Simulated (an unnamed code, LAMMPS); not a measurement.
# Glassy 57SiO2-27Al2O3-16BaO (mol %) (149 atoms): cheaper and dearer calculations compared, part 3 of 3

Aim: see how far forces, energy, pressure and gap of glassy 57SiO2-27Al2O3-16BaO (mol %) (149 atoms) move when the settings change, and what each change costs. A setting counts as converged where the r.m.s. difference of forces stays under 1 % of the r.m.s. force.

unnamed code; Kohn-Sham DFT, PBE, PAW (set soft_2), plane waves.

The cell: 25 Si, 24 Al, 7 Ba and 93 O. The quench rate of 25 K/ps is many orders above laboratory rates. The starting topology of bonds comes from the classical model. Only the Γ point is sampled, in a cell whose shortest periodic width is 13 Å. No spin–orbit coupling is included.

So far. Step 7 (Cutoff 200 eV): Forces differ from the reference by 415 meV/Å r.m.s., 31 % of their size, far over a tolerance of 1 %; the energy by +4280 meV/atom, the pressure by +4.5 GPa and the gap by -0.47 eV. The setting is coarser than the default on purpose.

## Step 8: Cost against change

Differences are against the plane-wave reference (Kohn-Sham DFT, PBE, PAW (set soft_2), plane waves), whose r.m.s. force component is 1.32 eV/Å. Energies are set beside the reference only for runs with its functional, potentials and electron count. The program adds a Pulay correction for the finite basis to its stress, so pressure follows the cutoff otherwise than in a code without one. Times are for 8 threads of Arm Neoverse V2, shared host. The reference's time includes ELF and grids, which some other runs skip.

| run | Δ force, r.m.s. (meV/Å) | share of r.m.s. force (%) | Δ energy (meV/atom) | Δ pressure (GPa) | Δ gap (eV) | cycles | time | host memory (GiB) |
| --- | --- | --- | --- | --- | --- | --- | --- | --- |
| reference | - | - | - | - | - | 9 | 29 s | 3.1 |
| charge +1 (smearing 0.025 eV, spin polarised) | 158 | 12.0 | - | - | - | 30 | 92 s | 5.3 |
| own harder PAW set (930 eV) | 7.41 | 0.560 | - | -0.0352 | 0.0093 | 13 | 1.9 min | 10 |
| cutoff 300 eV | 37.2 | 2.81 | 291 | 0.0863 | -0.0337 | 10 | 18 s | 2.0 |
| cutoff 200 eV | 415 | 31.4 | 4280 | 4.54 | -0.469 | 11 | 13 s | 1.4 |

## Step 9: What the reference run shows

With the settings judged, the reference run is read for its physics.

Length of the force by element:

| element | coordination | atoms | mean length of the force (eV/Å) | spread | least | most |
| --- | --- | --- | --- | --- | --- | --- |
| Al | all | 24 | 1.77 | 0.784 | 0.671 | 3.67 |
| Ba | all | 7 | 0.996 | 0.197 | 0.751 | 1.30 |
| O | all | 93 | 1.96 | 1.11 | 0.633 | 5.61 |
| Si | all | 25 | 2.73 | 1.04 | 0.852 | 4.47 |

Löwdin charges by element (they lack the spilled electrons, 0.063 e an atom on average):

| element | coordination | atoms | mean charge (e) | spread | least | most |
| --- | --- | --- | --- | --- | --- | --- |
| Al | all | 24 | 1.32 | 0.0506 | 1.21 | 1.42 |
| Ba | all | 7 | 1.92 | 0.0166 | 1.90 | 1.95 |
| O | all | 93 | -0.848 | 0.0457 | -0.989 | -0.760 |
| Si | all | 25 | 1.73 | 0.024 | 1.68 | 1.78 |

States in the cell by windows of 1 eV, zero at the Fermi level; the larger projections on atomic orbitals stand beside the total:

| from (eV) | to (eV) | total | O p | Si p |
| --- | --- | --- | --- | --- |
| -10 | -9 | 9.7 | 6.6 | 0.5 |
| -9 | -8 | 19.8 | 13.9 | 1.2 |
| -8 | -7 | 26.7 | 19.6 | 2.3 |
| -7 | -6 | 43.8 | 33.4 | 4.1 |
| -6 | -5 | 60.4 | 47.7 | 5.4 |
| -5 | -4 | 74.7 | 62.3 | 3.8 |
| -4 | -3 | 90.5 | 80.6 | 2.3 |
| -3 | -2 | 104.5 | 97.2 | 1.7 |
| -2 | -1 | 96.8 | 92.2 | 0.9 |
| -1 | 0 | 27.9 | 26.8 | 0.2 |
| 0 | 1 | 0.5 | 0.5 | 0.0 |
| 1 | 3 | 0.0 | 0.0 | 0.0 |
| 3 | 4 | 4.0 | 0.1 | 0.0 |
| 4 | 5 | 30.0 | 1.7 | 1.8 |

The curve was stored every 0.10 eV, coarse against its broadening of 0.08 eV, so these counts are rough.

With fixed occupations the program's Fermi level is the highest filled level; weight inside the gap is the broadening of levels at its edges.

Between -26 and -10 eV lie 232 more states.

The levels nearest the highest filled one (over half full), pooled over k-points and spins:

| level less the highest filled one (eV) | occupation |
| --- | --- |
| -0.698 | 2 |
| -0.546 | 2 |
| -0.485 | 2 |
| -0.378 | 2 |
| -0.133 | 2 |
| 0 | 2 |
| 3.34 | 0 |
| 3.83 | 0 |
| 4.18 | 0 |
| 4.31 | 0 |
| 4.49 | 0 |
| 4.50 | 0 |

ELF in the ab plane at fractional z = 0.277, with atoms of Si and Al and Ba and O within 0.2 Å of it. It is the smooth field of the valence electrons, not physical close to the nuclei.

Ten even steps from '0' (0.00) to '9' (0.87), each cell a mean:
```
67873378986100012103887895101331003
88996124431000256412886896100000005
68985100001211267621588873001210012
13442000012321145520133210001111221
00000000012100011100000000000000111
02444100001001453210000002443100000
47888520000037998851000037998620000
68999731111037857984000159878851002
47887324786326988862000027999730001
02331138978842676420012112554321000
13565248868941122100024532135776300
58889624788523676410024431379889610
79658720232126887520001100379679710
48998510000025675200000000158997400
23443222100001221001221000002331011
73113676410000000024432000110001467
97215787510000000023321002564104899
85213565300000110001100013666204999
41000111000147887400000001343102576
00111000001699789940012200001232211
01344200002895018960024310015788740
01344212320598569940011100048967961
01111267873148998510011100048977951
12211489997201221001467651015899731
```
Columns run along a (12.5 Å), rows up along b (12.5 Å). Atoms in or near the plane, at fractional coordinates: Si at (0.08, 0.35), Si at (0.14, 0.59), Si at (0.11, 0.03), Al at (0.91, 0.94), Ba at (0.42, 0.13), O at (0.27, 0.57), O at (0.08, 0.47), O at (0.64, 0.94), O at (0.44, 0.67), O at (0.88, 0.08), O at (0.85, 0.48).

Valence density in the ab plane at fractional z = 0.277, with atoms of Si and Al and Ba and O within 0.2 Å of it. It is the smooth field of the valence electrons, not physical close to the nuclei.

Ten steps, logarithmic in the rise over the least value, from '0' (0.0 e/Å³) to '9' (6.4 e/Å³), each cell a mean:
```
46654456653100011112578852101222223
57764223321111123223589962101111124
46653100111222234322466641001222223
22221000012322233221122210001222322
11110000012221222110000000011111211
11222100011112333210000001232110000
24554310001124677521000024676310000
25776421111135899731000125898520000
24565434454335788631000124787520000
12343246898644554310001123454321000
13454346898642333210011222334553100
36887433565434554210011222357886311
47998521122224554310000001247997421
35786410000012343210000000125665311
34444321000000111111110000011222122
44224443100000000012211000111112345
65334553200000000011211001222113578
64323332100001110000000011233223577
32111110000124443210000001122222344
11111000001356666420001100011233221
12232110001466456531011100013566531
23343322211356666521001100024799742
23332345542234554210111110024799742
23422467763111221101244421012466432
```
Columns run along a (12.5 Å), rows up along b (12.5 Å). Atoms in or near the plane, at fractional coordinates: Si at (0.08, 0.35), Si at (0.14, 0.59), Si at (0.11, 0.03), Al at (0.91, 0.94), Ba at (0.42, 0.13), O at (0.27, 0.57), O at (0.08, 0.47), O at (0.64, 0.94), O at (0.44, 0.67), O at (0.88, 0.08), O at (0.85, 0.48).

Mean Löwdin charges: Al +1.32, Ba +1.92, O -0.85, Si +1.73 e (they miss 1.2 % of the electrons, so they add up to more than the cell's charge).

## Step 10: Local order

These statistics describe the geometry on which the runs were made.

Density 3.22 g/cm³, 13.15 Å³ an atom.

g(r), total and by pair (bins of 0.2 Å):

| r (Å) | total | O-O | O-Si | O-Al | O-Ba | Si-Si | Si-Al |
| --- | --- | --- | --- | --- | --- | --- | --- |
| 1.50 | 1.07 | 0.00 | 5.10 | 0.00 | 0.00 | 0.00 | 0.00 |
| 1.70 | 2.93 | 0.00 | 7.81 | 6.46 | 0.00 | 0.00 | 0.00 |
| 1.90 | 0.72 | 0.00 | 0.00 | 3.55 | 0.00 | 0.00 | 0.00 |
| 2.10 | 0.12 | 0.00 | 0.00 | 0.59 | 0.00 | 0.00 | 0.00 |
| 2.30 | 0.04 | 0.00 | 0.00 | 0.20 | 0.00 | 0.00 | 0.00 |
| 2.50 | 0.80 | 1.95 | 0.00 | 0.22 | 0.00 | 0.00 | 0.00 |
| 2.70 | 1.68 | 3.67 | 0.00 | 0.34 | 2.09 | 0.00 | 0.52 |
| 2.90 | 1.01 | 1.61 | 0.04 | 0.42 | 1.85 | 0.58 | 1.66 |
| 3.10 | 1.04 | 0.98 | 0.38 | 0.62 | 2.24 | 3.31 | 3.19 |
| 3.30 | 0.89 | 0.68 | 0.86 | 0.54 | 0.88 | 1.16 | 3.36 |
| 3.50 | 0.90 | 0.72 | 0.95 | 1.11 | 1.10 | 0.00 | 0.73 |
| 3.70 | 0.87 | 0.53 | 1.27 | 0.85 | 1.15 | 0.17 | 0.76 |
| 3.90 | 1.15 | 0.50 | 1.96 | 1.58 | 1.18 | 0.81 | 0.76 |
| 4.10 | 1.11 | 0.60 | 1.81 | 1.49 | 0.78 | 1.64 | 0.61 |
| 4.30 | 1.15 | 0.74 | 1.70 | 1.73 | 0.78 | 1.07 | 0.70 |
| 4.50 | 1.02 | 1.03 | 0.91 | 1.25 | 0.65 | 1.23 | 0.71 |
| 4.70 | 0.90 | 1.19 | 0.50 | 0.71 | 1.19 | 0.91 | 0.77 |
| 4.90 | 1.05 | 1.40 | 0.62 | 0.83 | 1.60 | 0.73 | 0.92 |
| 5.10 | 1.06 | 1.42 | 0.68 | 0.73 | 1.65 | 1.36 | 0.91 |
| 5.30 | 1.03 | 1.29 | 0.79 | 0.76 | 0.86 | 1.07 | 1.11 |
| 5.50 | 0.98 | 1.10 | 0.82 | 0.81 | 0.99 | 1.00 | 1.46 |
| 5.70 | 0.93 | 0.90 | 1.00 | 0.78 | 0.99 | 1.06 | 1.24 |
| 5.90 | 0.92 | 0.78 | 0.99 | 1.03 | 0.38 | 0.99 | 1.28 |
| 6.10 | 0.93 | 0.70 | 1.18 | 1.03 | 1.10 | 0.95 | 0.91 |

A closer look about O84, which bears the longest force: 10 atoms, nearest first, numbered in the order of the input, with positions taken from that point.

| atom | x | y | z | distance (Å) | Löwdin charge (e) | Fx | Fy | Fz (eV/Å) |
| --- | --- | --- | --- | --- | --- | --- | --- | --- |
| O84 | 0.00 | 0.00 | 0.00 | 0.00 | -0.84 | 5.09 | 1.25 | -2.02 |
| Si1 | -1.37 | -0.29 | 0.55 | 1.50 | 1.73 | -0.89 | -1.87 | 1.47 |
| Al31 | 1.78 | -0.24 | 0.13 | 1.80 | 1.35 | -1.43 | -0.21 | -0.73 |
| O87 | -1.48 | -1.89 | 0.68 | 2.50 | -0.87 | -1.15 | -0.39 | 1.04 |
| O60 | -1.46 | 0.27 | 2.09 | 2.56 | -0.82 | -0.34 | 0.74 | 2.79 |
| O91 | 2.07 | 1.24 | 1.13 | 2.67 | -0.80 | 2.01 | -3.21 | 0.07 |
| O68 | -2.66 | 0.31 | -0.01 | 2.68 | -0.88 | -4.04 | 1.58 | -2.18 |
| O66 | 2.00 | -1.95 | 0.24 | 2.81 | -0.82 | 1.71 | 2.23 | 1.31 |
| O62 | 2.35 | 0.16 | -1.61 | 2.86 | -0.81 | 0.87 | -0.12 | -0.10 |
| O58 | 0.07 | 3.00 | 0.58 | 3.05 | -0.83 | -2.74 | -0.23 | -2.14 |

## Step 11: What came out

* free energy per atom: -828.1281 eV/atom
* pressure: 5.112 GPa
* r.m.s. force component: 1.322 eV/Å
* gap (highest filled to lowest empty level): 3.343 eV
* wall time of the 5 DFT runs: 4.4 min

No finished run tests a higher cutoff or a denser k-mesh on its own, so convergence there is open. Of the numerical variants, cutoff 300 eV (2.8 %) and cutoff 200 eV (31 %) lie over 1 %. The change to own harder PAW set (930 eV) moves the forces by 7.4 meV/Å r.m.s. (0.56 %).

In the run with charge +1 (smearing 0.025 eV, spin polarised): the moment of 0.92 μB falls short of a whole electron because smearing spreads the odd electron over both spins. In the reference run: filled and empty levels are parted by 3.34 eV (at Γ alone); a semilocal functional tends to put such gaps too low. In a disordered cell it changes from sample to sample, and tail or defect levels can set it.

What to keep in mind: The force components of 1.3 eV/Å r.m.s. come partly from thermal motion and partly from the difference between the classical potential and DFT. The stress is far from hydrostatic: its diagonal is 7.6, 4.8, 2.9 GPa, compression counted positive. The pressure of 5.1 GPa is that of one thermal frame, in which the classical model's bond lengths enter as well as the volume, without the kinetic term. Charged cells carry a uniform neutralising background, with no correction for images.

[Logs are printed without paths, hosts, clocks, repeated set-up lines and the standing remarks that a program may print on its own settings, such as how far it seeks lower states.]

[Hosts, paths, dates, database ids (printed as entryN), source tags and the programs' standing remarks are cut or masked in the printed files.]
